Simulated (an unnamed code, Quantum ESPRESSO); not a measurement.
## LiCa (Pm-3m): faulty phonon inputs

Aim: a sound run on LiCa (Pm-3m), then inputs with one fault each.

Program: Quantum ESPRESSO 7.5. Level of theory: DFT PBE, scalar-relativistic, plane waves, PseudoDojo norm-conserving pseudopotentials. Results are calculated unless marked as measured.

The structure was built from a prototype and need not be the compound's stable phase.

## Step 1: The starting structure

Symmetry: Pm-3m, No. 221, cubic system. Conventional cell: a = 3.975 Å, b = 3.975 Å, c = 3.975 Å, α = 90.00°, β = 90.00°, γ = 90.00°. Nearest to Ca lie 8 Li at 3.44 Å. Li has 8 Ca at 3.44 Å nearest. Farther neighbours are not listed.

## Step 2: Ground state

Perturbation theory inherits every error of the wavefunctions, so the threshold is set near the limit of the arithmetic. Occupations are smeared.

Input file scf.in:

```
&CONTROL
  calculation = 'scf'
  prefix      = 'x'
  outdir      = './tmp'
  pseudo_dir  = './pseudo'
  tprnfor     = .true.
  tstress     = .true.
/
&SYSTEM
  ibrav       = 0
  nat         = 2
  ntyp        = 2
  ecutwfc     = 74.0
  occupations = 'smearing'
  smearing    = 'mv'
  degauss     = 0.02
/
&ELECTRONS
  conv_thr         = 1.0d-12
  mixing_beta      = 0.7
  electron_maxstep = 100
/
ATOMIC_SPECIES
 Ca     40.0780  Ca.upf
 Li      6.9400  Li.upf
CELL_PARAMETERS angstrom
     3.974837621    0.000000000    0.000000000
     0.000000000    3.974837621    0.000000000
     0.000000000    0.000000000    3.974837621
ATOMIC_POSITIONS crystal
 Ca     0.000000000   0.000000000   0.000000000
 Li     0.500000000   0.500000000   0.500000000
K_POINTS automatic
 8 8 8 0 0 0
```

Launch:

```sh
$ OMP_NUM_THREADS=1 mpirun -n 4 pw.x -nk 4 -in scf.in > scf.out
```

Output:

```text
[banners, grids, parts of the stress and lines that vanish by symmetry left out]
Program PWSCF v.7.5
     Message from routine setup:
     using ibrav=0 with symmetry is DISCOURAGED, use correct ibrav instead
[...]
kinetic-energy cutoff     =      74.0000  Ry
     charge density cutoff     =     296.0000  Ry
     scf convergence threshold =      1.0E-12
[...]
Exchange-correlation= PBE
                           (   1   4   3   4   0   0   0)
[...]
48 Sym. Ops., with inversion, found
[...]
number of k points=    35  Marzari-Vanderbilt smearing, width (Ry)=  0.0200
[...]
c_bands:  1 eigenvalues not converged
[...]
End of self-consistent calculation
[...]
the Fermi energy is     3.6356 ev
!    total energy              =     -91.83195620 Ry
[...]
convergence has been achieved in   8 iterations
[...]
atom    1 type  1   force =     0.00000000    0.00000000    0.00000000
     atom    2 type  2   force =     0.00000000    0.00000000    0.00000000
     Total force =     0.000000     Total SCF correction =     0.000000
[...]
total   stress  (Ry/bohr**3)                   (kbar)     P=       -0.05
[...]
XML data file, charge density, pseudopotentials, collected wavefunctions

   JOB DONE.
```

Elapsed: 17 s, on 4 MPI ranks of Arm Neoverse N1, shared host.

Numbers from this step:

| Item | Value |
| --- | --- |
| volume per atom | 31.40 Å³ |
| pressure | -0.005 GPa |
| gap on the k-mesh | 0 eV |

The cell stands at -0.005 GPa, close enough for phonons.

## Step 3: Phonons on a q mesh

Linear response treats each wavevector in the unit cell, with no supercell; the 2×2×2 mesh fixes the range of the force constants to be had.

Input file ph.in:

```
phonons
&INPUTPH
  prefix       = 'x'
  outdir       = './tmp'
  fildyn       = 'x.dyn'
  tr2_ph       = 1.0d-18
  alpha_mix(1) = 0.4
  nmix_ph      = 8
  ldisp        = .true.
  nq1          = 2
  nq2          = 2
  nq3          = 2
/
```

Launch:

```sh
$ OMP_NUM_THREADS=1 mpirun -n 4 ph.x -nk 4 -in ph.in > ph.out
```

Output:

```text
[banners, grids, parts of the stress and lines that vanish by symmetry left out]
[banner, memory and clock lines left out]
Program PHONON v.7.5

     ./tmp/x.save/

     IMPORTANT: XC functional enforced from input :
     Exchange-correlation= PBE
                           (   1   4   3   4   0   0   0)
     Any further DFT definition will be discarded
     Please, verify this is what you really want

     G-vector sticks info

     Reading collected, re-writing distributed wavefunctions in ./tmp/

     Dynamical matrices for ( 2, 2, 2)  uniform grid of q-points
     (   4 q-points):
       N         xq(1)         xq(2)         xq(3)
       1   0.000000000   0.000000000   0.000000000
       2   0.000000000   0.000000000  -0.500000000
       3   0.000000000  -0.500000000  -0.500000000
       4  -0.500000000  -0.500000000  -0.500000000

     Number and degeneracy of irreps per q-point
       N         xq(1)         xq(2)         xq(3)   N irreps
       1   0.000000000   0.000000000   0.000000000       2
        3   3
       2   0.000000000   0.000000000  -0.500000000       4
        1   2   1   2
       3   0.000000000  -0.500000000  -0.500000000       4
        1   1   2   2
       4  -0.500000000  -0.500000000  -0.500000000       2
        3   3

     Calculation of q =    0.0000000   0.0000000   0.0000000

     phonons

     bravais-lattice index     =            0
     lattice parameter (alat)  =       7.5114  a.u.
     unit-cell volume          =     423.7940 (a.u.)^3
     number of atoms/cell      =            2
     number of atomic types    =            2
     kinetic-energy cut-off    =      74.0000  Ry
     charge density cut-off    =     296.0000  Ry
     convergence threshold     =      1.0E-18
     beta                      =       0.4000
     number of iterations used =            8
     Exchange-correlation= PBE
                           (   1   4   3   4   0   0   0)

     celldm(1)=    7.51135  celldm(2)=    0.00000  celldm(3)=    0.00000
     celldm(4)=    0.00000  celldm(5)=    0.00000  celldm(6)=    0.00000

     crystal axes: (cart. coord. in units of alat)
               a(1) = (  1.0000  0.0000  0.0000 )
               a(2) = (  0.0000  1.0000  0.0000 )
               a(3) = (  0.0000  0.0000  1.0000 )

     reciprocal axes: (cart. coord. in units 2 pi/alat)
               b(1) = (  1.0000  0.0000  0.0000 )
               b(2) = (  0.0000  1.0000  0.0000 )
               b(3) = (  0.0000  0.0000  1.0000 )

     Atoms inside the unit cell:

     Cartesian axes

     site n.  atom      mass           positions (alat units)
        1  Ca     40.0780   tau(    1) = (    0.00000    0.00000    0.00000  )
        2  Li      6.9400   tau(    2) = (    0.50000    0.50000    0.50000  )

     Computing dynamical matrix for
                    q = (   0.0000000   0.0000000   0.0000000 )

     49 Sym.Ops. (with q -> -q+G )

     G cutoff =  423.0274  (  36377 G-vectors)     FFT grid: ( 45, 45, 45)

     number of k points=    35  Marzari-Vanderbilt smearing, width (Ry)=  0.0200

     PseudoPot. # 1 for Ca read from file:
     ./pseudo/Ca.upf
     Pseudo is Norm-conserving + core correction, Zval = 10.0
     Using radial grid of 1766 points,  6 beta functions with:
                l(1) =   0
                l(2) =   0
                l(3) =   1
                l(4) =   1
                l(5) =   2
                l(6) =   2

     PseudoPot. # 2 for Li read from file:
     ./pseudo/Li.upf
     Pseudo is Norm-conserving, Zval =  3.0
     Using radial grid of 1944 points,  4 beta functions with:
                l(1) =   0
                l(2) =   0
                l(3) =   1
                l(4) =   1

     Mode symmetry, O_h (m-3m)  point group:

     Atomic displacements:
     There are    2 irreducible representations

     Representation     1      3 modes -  To be done

     Representation     2      3 modes -  To be done

     Alpha used in Ewald sum =   2.8000

     Representation #   1 modes #   1   2   3

     Self-consistent Calculation
      iter #   1   av.it.:   4.1
      thresh= 1.000E-02 alpha_mix =  0.400 |ddv_scf|^2 =  5.453E-08
      iter #   2   av.it.:  10.3
      thresh= 2.335E-05 alpha_mix =  0.400 |ddv_scf|^2 =  1.041E-08
      iter #   3   av.it.:  10.6
      thresh= 1.020E-05 alpha_mix =  0.400 |ddv_scf|^2 =  8.192E-10
      iter #   4   av.it.:  11.1
      thresh= 2.862E-06 alpha_mix =  0.400 |ddv_scf|^2 =  3.846E-11
      iter #   5   av.it.:  11.5
      thresh= 6.201E-07 alpha_mix =  0.400 |ddv_scf|^2 =  6.928E-13
      iter #   6   av.it.:  11.8
      thresh= 8.324E-08 alpha_mix =  0.400 |ddv_scf|^2 =  4.905E-14
      iter #   7   av.it.:  12.0
      thresh= 2.215E-08 alpha_mix =  0.400 |ddv_scf|^2 =  8.750E-16
      iter #   8   av.it.:  11.9
      thresh= 2.958E-09 alpha_mix =  0.400 |ddv_scf|^2 =  1.398E-18
      iter #   9   av.it.:  11.2
      thresh= 1.182E-10 alpha_mix =  0.400 |ddv_scf|^2 =  3.300E-19

     End of self-consistent calculation

     Convergence has been achieved

     Representation #   2 modes #   4   5   6

     Self-consistent Calculation
      iter #   1   av.it.:   6.3
      thresh= 1.000E-02 alpha_mix =  0.400 |ddv_scf|^2 =  7.995E-07
      iter #   2   av.it.:  10.7
      thresh= 8.941E-05 alpha_mix =  0.400 |ddv_scf|^2 =  2.593E-08
      iter #   3   av.it.:  10.8
      thresh= 1.610E-05 alpha_mix =  0.400 |ddv_scf|^2 =  1.353E-09
      iter #   4   av.it.:  12.0
      thresh= 3.678E-06 alpha_mix =  0.400 |ddv_scf|^2 =  1.033E-11
      iter #   5   av.it.:  11.9
      thresh= 3.214E-07 alpha_mix =  0.400 |ddv_scf|^2 =  1.377E-12
[...]
End of self-consistent calculation

     Convergence has been achieved

     Number of q in the star =    1
     List of q in the star:
          1   0.000000000   0.000000000   0.000000000

     Diagonalizing the dynamical matrix

     q = (    0.000000000   0.000000000   0.000000000 )

 **************************************************************************
     freq (    1) =      -0.068130 [THz] =      -2.272588 [cm-1]
     freq (    2) =      -0.068130 [THz] =      -2.272588 [cm-1]
     freq (    3) =      -0.068130 [THz] =      -2.272588 [cm-1]
     freq (    4) =       7.743654 [THz] =     258.300483 [cm-1]
     freq (    5) =       7.743654 [THz] =     258.300483 [cm-1]
     freq (    6) =       7.743654 [THz] =     258.300483 [cm-1]
 **************************************************************************

     Mode symmetry, O_h (m-3m)  point group:

     freq (   1-   3) =         -2.3  [cm-1]   --> T_1u G_15  G_4- I
     freq (   4-   6) =        258.3  [cm-1]   --> T_1u G_15  G_4- I

     Calculation of q =    0.0000000   0.0000000  -0.5000000
     [... set-up and bands at k+q left out ...]

     Mode symmetry, D_4h(4/mmm) point group:

     Atomic displacements:
     There are    4 irreducible representations

     Representation     1      1 modes -  To be done

     Representation     2      2 modes -  To be done

     Representation     3      1 modes -  To be done

     Representation     4      2 modes -  To be done

     Message from routine init_vloc:
     Interpolation table for Vloc re-allocated

     Alpha used in Ewald sum =   2.8000

     Representation #   1 mode #   1

     Self-consistent Calculation

[...]
End of self-consistent calculation

     Convergence has been achieved

     Representation #   2 modes #   2   3

     Self-consistent Calculation

[...]
End of self-consistent calculation

     Convergence has been achieved

     Representation #   3 mode #   4

     Self-consistent Calculation

[...]
End of self-consistent calculation

     Convergence has been achieved

     Representation #   4 modes #   5   6

     Self-consistent Calculation

[...]
End of self-consistent calculation

     Convergence has been achieved

     Number of q in the star =    3
     List of q in the star:
          1   0.000000000   0.000000000  -0.500000000
          2   0.000000000  -0.500000000   0.000000000
          3  -0.500000000   0.000000000   0.000000000

     Diagonalizing the dynamical matrix

     q = (    0.000000000   0.000000000  -0.500000000 )

 **************************************************************************
     freq (    1) =       2.765493 [THz] =      92.246928 [cm-1]
     freq (    2) =       2.765493 [THz] =      92.246928 [cm-1]
     freq (    3) =       3.617647 [THz] =     120.671730 [cm-1]
     freq (    4) =       6.016120 [THz] =     200.676174 [cm-1]
     freq (    5) =       7.359393 [THz] =     245.482918 [cm-1]
     freq (    6) =       7.359393 [THz] =     245.482918 [cm-1]
 **************************************************************************

     Mode symmetry, D_4h(4/mmm) point group:

     freq (   1-   2) =         92.2  [cm-1]   --> E_u  X_5' M_5'
     freq (   3-   3) =        120.7  [cm-1]   --> A_2u X_4' M_4'
     freq (   4-   4) =        200.7  [cm-1]   --> A_1g X_1  M_1
     freq (   5-   6) =        245.5  [cm-1]   --> E_g  X_5  M_5

     Calculation of q =    0.0000000  -0.5000000  -0.5000000
     [... set-up and bands at k+q left out ...]

     Mode symmetry, D_4h(4/mmm) point group:

     Atomic displacements:
     There are    4 irreducible representations

     Representation     1      1 modes -  To be done

     Representation     2      1 modes -  To be done

     Representation     3      2 modes -  To be done

     Representation     4      2 modes -  To be done

     Alpha used in Ewald sum =   2.8000

     Representation #   1 mode #   1

     Self-consistent Calculation

[...]
End of self-consistent calculation

     Convergence has been achieved

     Representation #   2 mode #   2

     Self-consistent Calculation

[...]
End of self-consistent calculation

     Convergence has been achieved

     Representation #   3 modes #   3   4

     Self-consistent Calculation

[...]
End of self-consistent calculation

     Convergence has been achieved

     Representation #   4 modes #   5   6

     Self-consistent Calculation

[...]
End of self-consistent calculation

     Convergence has been achieved

     Number of q in the star =    3
     List of q in the star:
          1   0.000000000  -0.500000000  -0.500000000
          2  -0.500000000  -0.500000000   0.000000000
          3  -0.500000000   0.000000000  -0.500000000

     Diagonalizing the dynamical matrix

     q = (    0.000000000  -0.500000000  -0.500000000 )

 **************************************************************************
     freq (    1) =       2.416710 [THz] =      80.612763 [cm-1]
     freq (    2) =       2.599415 [THz] =      86.707147 [cm-1]
     freq (    3) =       2.599415 [THz] =      86.707147 [cm-1]
     freq (    4) =       6.761133 [THz] =     225.527126 [cm-1]
     freq (    5) =       6.761133 [THz] =     225.527126 [cm-1]
     freq (    6) =       7.748958 [THz] =     258.477407 [cm-1]
 **************************************************************************

     Mode symmetry, D_4h(4/mmm) point group:

     freq (   1-   1) =         80.6  [cm-1]   --> A_2u X_4' M_4'
     freq (   2-   3) =         86.7  [cm-1]   --> E_u  X_5' M_5'
     freq (   4-   5) =        225.5  [cm-1]   --> E_u  X_5' M_5'
     freq (   6-   6) =        258.5  [cm-1]   --> B_1u X_2' M_2'

     Calculation of q =   -0.5000000  -0.5000000  -0.5000000
     [... set-up and bands at k+q left out ...]

     Mode symmetry, O_h (m-3m)  point group:

     Atomic displacements:
     There are    2 irreducible representations

     Representation     1      3 modes -  To be done

     Representation     2      3 modes -  To be done

     Alpha used in Ewald sum =   2.8000

     Representation #   1 modes #   1   2   3

     Self-consistent Calculation

[...]
End of self-consistent calculation

     Convergence has been achieved

     Representation #   2 modes #   4   5   6

     Self-consistent Calculation

[...]
iter #   3   av.it.:  10.8
      thresh= 8.582E-06 alpha_mix =  0.400 |ddv_scf|^2 =  2.103E-09

      iter #   4   av.it.:  11.4
      thresh= 4.585E-06 alpha_mix =  0.400 |ddv_scf|^2 =  2.600E-11

      iter #   5   av.it.:  11.6
      thresh= 5.099E-07 alpha_mix =  0.400 |ddv_scf|^2 =  3.549E-13

      iter #   6   av.it.:  10.2
      thresh= 5.957E-08 alpha_mix =  0.400 |ddv_scf|^2 =  5.685E-14

      iter #   7   av.it.:  11.1
      thresh= 2.384E-08 alpha_mix =  0.400 |ddv_scf|^2 =  1.730E-16

      iter #   8   av.it.:  11.9
      thresh= 1.315E-09 alpha_mix =  0.400 |ddv_scf|^2 =  1.976E-18

      iter #   9   av.it.:  11.6
      thresh= 1.406E-10 alpha_mix =  0.400 |ddv_scf|^2 =  1.110E-19

     End of self-consistent calculation

     Convergence has been achieved

     Number of q in the star =    1
     List of q in the star:
          1  -0.500000000  -0.500000000  -0.500000000

     Diagonalizing the dynamical matrix

     q = (   -0.500000000  -0.500000000  -0.500000000 )

 **************************************************************************
     freq (    1) =       4.530033 [THz] =     151.105645 [cm-1]
     freq (    2) =       4.530033 [THz] =     151.105645 [cm-1]
     freq (    3) =       4.530033 [THz] =     151.105645 [cm-1]
     freq (    4) =       6.148404 [THz] =     205.088668 [cm-1]
     freq (    5) =       6.148404 [THz] =     205.088668 [cm-1]
     freq (    6) =       6.148404 [THz] =     205.088668 [cm-1]
 **************************************************************************

     Mode symmetry, O_h (m-3m)  point group:

     freq (   1-   3) =        151.1  [cm-1]   --> T_1u G_15  G_4-
     freq (   4-   6) =        205.1  [cm-1]   --> T_2g G_25' G_5+


[key lines of the parts left out:]
the Fermi energy is     3.6356 ev
```

It took 22 min on 4 MPI ranks.

Read from the output:

| Quantity | Value |
| --- | --- |
| largest acoustic frequency at the zone centre before the sum rule | -2.27 cm⁻¹ |
| highest optical zone-centre mode (no LO-TO term) | 258.3 cm⁻¹ |
| lowest optical zone-centre mode | 258.3 cm⁻¹ |
| lowest mode on the q mesh (acoustic ones at the zone centre apart) | 80.61 cm⁻¹ |

Frequencies (cm⁻¹) at each irreducible wavevector; negative means imaginary. Frequencies by wavevector:

| q (fractions) | star | mode 1 | mode 2 | mode 3 | mode 4 | mode 5 | mode 6 |
| --- | --- | --- | --- | --- | --- | --- | --- |
| 0 0 0 | 1 | -2.27 | -2.27 | -2.27 | 258.3 | 258.3 | 258.3 |
| 0 0 -0.5 | 3 | 92.25 | 92.25 | 120.7 | 200.7 | 245.5 | 245.5 |
| 0 -0.5 -0.5 | 3 | 80.61 | 86.71 | 86.71 | 225.5 | 225.5 | 258.5 |
| -0.5 -0.5 -0.5 | 1 | 151.1 | 151.1 | 151.1 | 205.1 | 205.1 | 205.1 |

The acoustic modes at Γ come out as far as 2.3 cm⁻¹ from zero, where they should vanish, a small numerical error.

## Step 4: Zone-centre response: a misspelt key

A fault is put into the input on purpose.

It starts from a fresh copy of the ground state of step 2.

Input file ph.in:

```
phonons
&INPUTPH
  prefix       = 'x'
  outdir       = './tmp'
  fildyn       = 'b.dyn'
  tr2_ph       = 1.0d-18
  alpha_mix(1) = 0.4
  nmix_ph      = 8
  tr2ph        = 1.0d-14
/
0.000000000000 0.000000000000 0.000000000000
```

Output:

```text
[banner, memory and clock lines left out]
Program PHONON v.7.5

 %%%%%%%%%%%%%%%%%%%%%%%%%%%%%%%%%%%%%%%%%%%%%%%%%%%%%%%%%%%%%%%%%%%%%%%%%%%%%%
     Error in routine  read_namelists (1):
      bad line in namelist &inputph: "  tr2ph        = 1.0d-14" (error could be in the previous line)
 %%%%%%%%%%%%%%%%%%%%%%%%%%%%%%%%%%%%%%%%%%%%%%%%%%%%%%%%%%%%%%%%%%%%%%%%%%%%%%

     stopping ...
```

It took 0.53 s on 4 MPI ranks.

The program refused the input: “Error in routine read_namelists (1): bad line in namelist &inputph: " tr2ph = 1.0d-14" (error could be in the previous line)”.

The fault: a misspelt key.

The parser knows a fixed set of names; the spelling has to be mended.

## Step 5: Zone-centre response: a field response of a metal

A fault is put into the input on purpose.

It starts from a fresh copy of the ground state of step 2.

Changes to ph.in since step 4:

```diff
@@ -6,5 +6,5 @@
   tr2_ph       = 1.0d-18
+  epsil        = .true.
   alpha_mix(1) = 0.4
   nmix_ph      = 8
-  tr2ph        = 1.0d-14
 /
```

Output:

```text
[banner, memory and clock lines left out]
Program PHONON v.7.5

     ./tmp/x.save/

     IMPORTANT: XC functional enforced from input :
     Exchange-correlation= PBE
                           (   1   4   3   4   0   0   0)
     Any further DFT definition will be discarded
     Please, verify this is what you really want

     G-vector sticks info

     Reading collected, re-writing distributed wavefunctions in ./tmp/

 %%%%%%%%%%%%%%%%%%%%%%%%%%%%%%%%%%%%%%%%%%%%%%%%%%%%%%%%%%%%%%%%%%%%%%%%%%%%%%
     Error in routine phq_readin (1):
     no elec. field with metals
 %%%%%%%%%%%%%%%%%%%%%%%%%%%%%%%%%%%%%%%%%%%%%%%%%%%%%%%%%%%%%%%%%%%%%%%%%%%%%%

     stopping ...
```

Elapsed: 0.96 s, on 4 MPI ranks.

The program refused the input: “Error in routine phq_readin (1): no elec. field with metals”.

The fault: a field response of a metal.

A metal screens a static field, so ε∞ and Born charges aren't defined; the key has to go.

## Step 6: Summary of results

```yaml
a_misspelt_key_ph_x: refused: Error in routine read_namelists (1): bad line in namelist &inputph: " tr2ph = 1.0d-14" (error could be in the previous line)
a_field_response_of_a_metal_ph_x: refused: Error in routine phq_readin (1): no elec. field with metals
```

What this shows: An error message ends the chain for a misspelt key and a field response of a metal.

[Host names and launcher messages were left out of these logs when they were recorded.]

[Logs are printed without paths, hosts, clocks, repeated set-up lines and the standing remarks that a program may print on its own settings, such as how far it seeks lower states.]

[Hosts, paths, dates, database ids (printed as entryN), source tags and the programs' standing remarks are cut or masked in the printed files.]
